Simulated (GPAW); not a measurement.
# Cl-GaAs-Cl chair monolayer in an electric field, part 2 of 2

Aim: the dipole that a field along the normal induces in Cl-GaAs-Cl chair monolayer.

GPAW 26.7.0; GPAW, PAW setups; layer in a repeated cell with vacuum, relaxation of atoms and in-plane cell (the session's first sound run).

So far, upper work function (eV): step 3 (the slab's potential) 6.78.

## (5) Field on

Level of this step: GPAW, PAW setups; slab in vacuum (GPAW).

Input file run.py:

```python
import json
import numpy as np
from ase import Atoms
from gpaw import GPAW, PW
from gpaw.external import ConstantElectricField

slab = Atoms(
    ['Cl', 'As', 'Ga', 'Cl'],
    positions=[
        [2.10148, 1.21330, 7.00000],
        [2.10148, 1.21330, 9.19691],
        [0.00000, 2.42658, 9.91847],
        [0.00000, 2.42658, 12.10444]],
    cell=[[4.20297, 0.0, 0.0], [-2.10148, 3.63988, 0.0], [0.0, 0.0, 19.1044]],
    pbc=[True, True, False])

slab.calc = GPAW(mode=PW(400), xc='PBE', kpts={'size': (9, 9, 1), 'gamma': True},
                 occupations={'name': 'fermi-dirac', 'width': 0.05}, nbands='200%',
                 convergence={'density': 1e-05}, maxiter=200,
                 poissonsolver={'dipolelayer': 'xy'},
                 external=ConstantElectricField(-0.1, [0, 0, 1]),
                 symmetry={'tolerance': 1e-3}, txt='slab.txt')
result = {}
energy = slab.get_potential_energy()
fermi = slab.calc.get_fermi_level()
v = slab.calc.get_electrostatic_potential().mean((0, 1)) - fermi
n = slab.calc.get_pseudo_density().mean((0, 1))
L = slab.cell[2, 2]
z = np.arange(len(v)) * L / len(v)
low, high = slab.positions[:, 2].min(), slab.positions[:, 2].max()
below, above = np.interp([low - 4.8, high + 4.8], z, v)
slopes = [np.interp(x, z, np.gradient(v, z)) for x in (low - 4.8, high + 4.8)]
eps = np.array([[slab.calc.get_eigenvalues(k, s) for k in range(len(slab.calc.get_ibz_k_points()))]
                for s in range(slab.calc.get_number_of_spins())]) - fermi
top, bottom = eps[eps < 0].max(), eps[eps > 0].min()
dipole = slab.get_dipole_moment()[2]
print(f'energy {energy:.4f} eV, Fermi level {fermi:.4f} eV, dipole {dipole:.5f} e A')
print(f'potential 4.8 A off the faces, from the Fermi level: lower {below:.4f} eV, upper {above:.4f} eV')
print(f'slope of the potential there: lower {slopes[0]:.5f}, upper {slopes[1]:.5f} eV/A')
print(f'nearest levels on the mesh: {top:.4f} and {bottom:.4f} eV')
print('magnetic moment', round(slab.get_magnetic_moment(), 3))
result.update(energy=energy, fermi=fermi, dipole=dipole, below=below, above=above, slopes=slopes, edges=[top, bottom],
              z=z.tolist(), v=v.tolist(), n=n.tolist(), positions=slab.positions.tolist(),
              forces=slab.get_forces(apply_constraint=False).tolist(), moments=slab.get_magnetic_moments().tolist())
json.dump(result, open('result.json', 'w'))
```

Launch:

```sh
$ OMP_NUM_THREADS=1 OPENBLAS_NUM_THREADS=1 python run.py
```

Output:

```text
energy -13.5883 eV, Fermi level -3.1586 eV, dipole -0.13401 e A
potential 4.8 A off the faces, from the Fermi level: lower 5.4760 eV, upper 7.0611 eV
slope of the potential there: lower 0.00001, upper 0.00003 eV/A
nearest levels on the mesh: -0.3755 and 0.3258 eV
magnetic moment 0.0
```

The job ended after 66 s (1 thread of Arm Neoverse V1, shared host; peak memory 0.32 GiB).

Numbers from this step:

```
dipole along the normal                                         : -0.1340 e·Å
levels nearest the Fermi level on the mesh                      : -0.3755, 0.3258 eV from the Fermi level
potential below the slab, the applied field's own ramp left out : 5.476 eV from the Fermi level
potential above the slab, the applied field's own ramp left out : 7.061 eV from the Fermi level
```

The electrostatic potential energy of an electron (without an applied field's), less the Fermi level, planar mean by z:

```
z (Å)  electrostatic potential energy of an electron (without an applied field's), less the Fermi level, planar mean (eV)
  0.0                                                                                                                6.27
  0.5                                                                                                                5.48
  1.0                                                                                                                5.48
  1.5                                                                                                                5.48
  2.0                                                                                                                5.48
  2.5                                                                                                                5.48
  3.0                                                                                                                5.48
  3.5                                                                                                                5.48
  4.0                                                                                                                5.48
  4.5                                                                                                                5.47
  5.0                                                                                                                5.45
  5.5                                                                                                                5.34
  6.0                                                                                                                4.65
  6.5                                                                                                               0.759
  7.0                                                                                                               -7.55
  7.5                                                                                                              0.0707
  8.0                                                                                                                2.69
  8.5                                                                                                              -0.607
  9.0                                                                                                               -9.32
  9.5                                                                                                               -11.8
 10.0                                                                                                               -8.61
 10.5                                                                                                               -1.10
 11.0                                                                                                                3.23
 11.5                                                                                                                2.39
 12.0                                                                                                               -5.73
 12.5                                                                                                               0.280
 13.0                                                                                                                5.76
 13.5                                                                                                                6.84
 14.0                                                                                                                7.02
 14.5                                                                                                                7.05
 15.0                                                                                                                7.06
 15.5                                                                                                                7.06
 16.0                                                                                                                7.06
 16.5                                                                                                                7.06
 17.0                                                                                                                7.06
 17.5                                                                                                                7.06
 18.0                                                                                                                7.06
 18.5                                                                                                                7.06
```

The dipole is now -0.134 e Å, against -0.086 in the run without a field.

## (6) In a field

Changes to run.py since step 5:

```diff
@@ -20,3 +20,3 @@
                  poissonsolver={'dipolelayer': 'xy'},
-                 external=ConstantElectricField(-0.1, [0, 0, 1]),
+                 external=ConstantElectricField(-0.05, [0, 0, 1]),
                  symmetry={'tolerance': 1e-3}, txt='slab.txt')
```

Output:

```text
energy -13.5822 eV, Fermi level -3.1602 eV, dipole -0.10979 e A
potential 4.8 A off the faces, from the Fermi level: lower 5.6208 eV, upper 6.9194 eV
slope of the potential there: lower 0.00001, upper 0.00002 eV/A
nearest levels on the mesh: -0.3767 and 0.3268 eV
magnetic moment 0.0
```

The job ended after 66 s (1 thread; peak memory 0.32 GiB).

## (7) In a field

Changes to run.py since step 6:

```diff
@@ -20,3 +20,3 @@
                  poissonsolver={'dipolelayer': 'xy'},
-                 external=ConstantElectricField(-0.05, [0, 0, 1]),
+                 external=ConstantElectricField(0.05, [0, 0, 1]),
                  symmetry={'tolerance': 1e-3}, txt='slab.txt')
```

Output:

```text
energy -13.5736 eV, Fermi level -3.1634 eV, dipole -0.06133 e A
potential 4.8 A off the faces, from the Fermi level: lower 5.9108 eV, upper 6.6362 eV
slope of the potential there: lower 0.00001, upper 0.00002 eV/A
nearest levels on the mesh: -0.3788 and 0.3285 eV
magnetic moment 0.0
```

Elapsed: 66 s, on 1 thread; peak memory 0.32 GiB.

## (8) In a field

Changes to run.py since step 7:

```diff
@@ -20,3 +20,3 @@
                  poissonsolver={'dipolelayer': 'xy'},
-                 external=ConstantElectricField(0.05, [0, 0, 1]),
+                 external=ConstantElectricField(0.1, [0, 0, 1]),
                  symmetry={'tolerance': 1e-3}, txt='slab.txt')
```

Output:

```text
energy -13.5712 eV, Fermi level -3.1651 eV, dipole -0.03709 e A
potential 4.8 A off the faces, from the Fermi level: lower 6.0560 eV, upper 6.4946 eV
slope of the potential there: lower 0.00000, upper 0.00002 eV/A
nearest levels on the mesh: -0.3797 and 0.3292 eV
magnetic moment 0.0
```

The job ended after 66 s (1 thread; peak memory 0.32 GiB).

The electrostatic potential energy of an electron (without an applied field's), less the Fermi level, planar mean by z:

z (Å), electrostatic potential energy of an electron (without an applied field's), less the Fermi level, planar mean (eV) and a bar from the least value:
```
        0        6.3 ##############################
        1        6.1 #############################
        2        6.1 #############################
        3        6.1 #############################
        4        6.1 #############################
        5        6.0 #############################
        6        5.2 ############################
        7       -7.1 ####
        8        3.0 #######################
        9       -9.2 
       10       -8.7 #
       11        3.0 #######################
       12       -6.1 ######
       13        5.2 ############################
       14        6.5 ##############################
       15        6.5 ##############################
       16        6.5 ##############################
       17        6.5 ##############################
       18        6.5 ##############################
```

The dipole is now -0.0371 e Å, against -0.086 in the run without a field.

## (9) Field on

Changes to run.py since step 8:

```diff
@@ -20,3 +20,3 @@
                  poissonsolver={'dipolelayer': 'xy'},
-                 external=ConstantElectricField(0.1, [0, 0, 1]),
+                 external=ConstantElectricField(0.2, [0, 0, 1]),
                  symmetry={'tolerance': 1e-3}, txt='slab.txt')
```

Output:

```text
energy -13.5699 eV, Fermi level -3.1686 eV, dipole 0.01141 e A
potential 4.8 A off the faces, from the Fermi level: lower 6.3468 eV, upper 6.2118 eV
slope of the potential there: lower -0.00000, upper 0.00001 eV/A
nearest levels on the mesh: -0.3814 and 0.3305 eV
magnetic moment 0.0
```

Run time: 66 s. Hardware: 1 thread; peak memory 0.32 GiB.

The dipole is now 0.0114 e Å, against -0.086 in the run without a field.

## (10) Field on

Changes to run.py since step 9:

```diff
@@ -20,3 +20,3 @@
                  poissonsolver={'dipolelayer': 'xy'},
-                 external=ConstantElectricField(0.2, [0, 0, 1]),
+                 external=ConstantElectricField(0.3, [0, 0, 1]),
                  symmetry={'tolerance': 1e-3}, txt='slab.txt')
```

Output:

```text
energy -13.5735 eV, Fermi level -3.1721 eV, dipole 0.05995 e A
potential 4.8 A off the faces, from the Fermi level: lower 6.6382 eV, upper 5.9290 eV
slope of the potential there: lower -0.00001, upper 0.00001 eV/A
nearest levels on the mesh: -0.3829 and 0.3314 eV
magnetic moment 0.0
```

Wall time 66 s (1 thread); peak memory 0.32 GiB.

Table of electrostatic potential energy of an electron (without an applied field's), less the Fermi level, planar mean by z:

| z (Å) | electrostatic potential energy of an electron (without an applied field's), less the Fermi level, planar mean (eV) |
| --- | --- |
| 0.0 | 6.28 |
| 0.5 | 6.64 |
| 1.0 | 6.64 |
| 1.5 | 6.64 |
| 2.0 | 6.64 |
| 2.5 | 6.64 |
| 3.0 | 6.64 |
| 3.5 | 6.64 |
| 4.0 | 6.64 |
| 4.5 | 6.63 |
| 5.0 | 6.61 |
| 5.5 | 6.49 |
| 6.0 | 5.76 |
| 6.5 | 1.77 |
| 7.0 | -6.69 |
| 7.5 | 0.765 |
| 8.0 | 3.23 |
| 8.5 | -0.228 |
| 9.0 | -9.10 |
| 9.5 | -11.8 |
| 10.0 | -8.78 |
| 10.5 | -1.42 |
| 11.0 | 2.76 |
| 11.5 | 1.76 |
| 12.0 | -6.53 |
| 12.5 | -0.674 |
| 13.0 | 4.70 |
| 13.5 | 5.73 |
| 14.0 | 5.90 |
| 14.5 | 5.92 |
| 15.0 | 5.93 |
| 15.5 | 5.93 |
| 16.0 | 5.93 |
| 16.5 | 5.93 |
| 17.0 | 5.93 |
| 17.5 | 5.93 |
| 18.0 | 5.93 |
| 18.5 | 5.93 |

The dipole is now 0.0600 e Å, against -0.086 in the run without a field.

## (11) The series

The members are put on one axis.

This step: induced dipole against applied field (GPAW 26.7.0).

Table of dipole along the normal by field:

```csv
field (V/Å),dipole along the normal (e·Å)
-0.200,-0.182
-0.100,-0.134
-0.050,-0.110
0.000,-0.0857
0.050,-0.0613
0.100,-0.0371
0.200,0.0114
0.300,0.0600
```

## (12) Results

```yaml
work_function_upper_and_lower_face_fermi_level_placed_in_the_gap_by_the_smearing: 6.778 and 5.766 eV
ionisation_energy_from_the_upper_face_highest_filled_level_on_the_mesh: 7.16 eV
electron_affinity_from_the_upper_face_lowest_empty_kohn_sham_level_on_the_mesh: 6.45 eV
dipole_along_the_normal: -0.0857 e Å
induced_dipole_per_field: 0.485 e Å per V/Å
out_of_plane_polarisability_per_area_alpha_eps_0_a: 5.73 Å
```

What this shows: The field induces 0.485 e Å per V/Å, a polarisable thickness α/(ε0 A) of 5.73 Å beside 5.10 Å between the outermost nuclei. A perfect conductor would give the distance between its two image planes; a dielectric of thickness t gives t(1 - 1/ε). The two faces differ by 1.0 eV, the step that the slab's dipole makes (e p/(ε0 A) gives 1.0 eV), so the dipole layer is needed. The levels nearest the Fermi level on the mesh lie 0.705 eV apart, so the slab is gapped there: the smearing puts the Fermi level inside the gap, and from either face the ionisation energy is the work function plus 0.38 eV. Both are Kohn-Sham levels on the mesh, and semilocal gaps are too small, so the affinity tends to come out too large and the ionisation energy too small. The induced dipole is linear in the field over this range. The starting lattice was a guess from atomic radii; the relaxation moved it by 6 %. The relaxation of atoms and cell ran in a fully periodic cell without the dipole layer, so the atoms of this polar layer felt a small spurious field. The layer's cell and atoms come from the relaxation; spin-orbit coupling and temperature are left out.

[Logs are printed without paths, hosts, clocks, repeated set-up lines and the standing remarks that a program may print on its own settings, such as how far it seeks lower states.]

[Hosts, paths, dates, database ids (printed as entryN), source tags and the programs' standing remarks are cut or masked in the printed files.]
